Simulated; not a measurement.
```cif
data_sipb
_symmetry_space_group_name_H-M 'P6_3/mmc'
_symmetry_Int_Tables_number 194
_cell_length_a 3.9679
_cell_length_b 3.9679
_cell_length_c 7.5049
_cell_angle_alpha 90.000
_cell_angle_beta 90.000
_cell_angle_gamma 120.000
_cell_volume 102.33
loop_
_atom_site_label
_atom_site_type_symbol
_atom_site_symmetry_multiplicity
_atom_site_Wyckoff_symbol
_atom_site_fract_x
_atom_site_fract_y
_atom_site_fract_z
_atom_site_occupancy
Pb1 Pb 2 a 0.00000 0.00000 0.00000 1
Si1 Si 2 c 0.33333 0.66667 0.25000 1
_calc_subject 'SiPb (invented, NiAs type): relaxation and first checks'
_calc_method 'DFT PBE, scalar-relativistic, plane waves, PAW'
_calc_program 'unnamed code'
_calc_settings_of_one_run 'cutoff 420 eV, 12×12×6 k-mesh, Gaussian occupations, smearing width 0.1 eV'
_calc_cost '4 runs, 8.7 min in all on 2 threads of Arm Neoverse V1, shared host (the runs of this entry)'
_calc_notes 'The structure was built from a prototype and need not be the compound’s stable phase. The structure was built on a prototype and is not known to exist; its stability against other structures was not tested.'
_calc_volume_per_atom '25.6 Å³'
_calc_gap_on_the_k_mesh_of_the_ground_state '0 eV'
```

[Launcher and loader lines and one remark on files are left out of these logs.]

[Logs are printed without paths, hosts, clocks, repeated set-up lines and the standing remarks that a program may print on its own settings, such as how far it seeks lower states.]

[Hosts, paths, dates, database ids (printed as entryN), source tags and the programs' standing remarks are cut or masked in the printed files.]
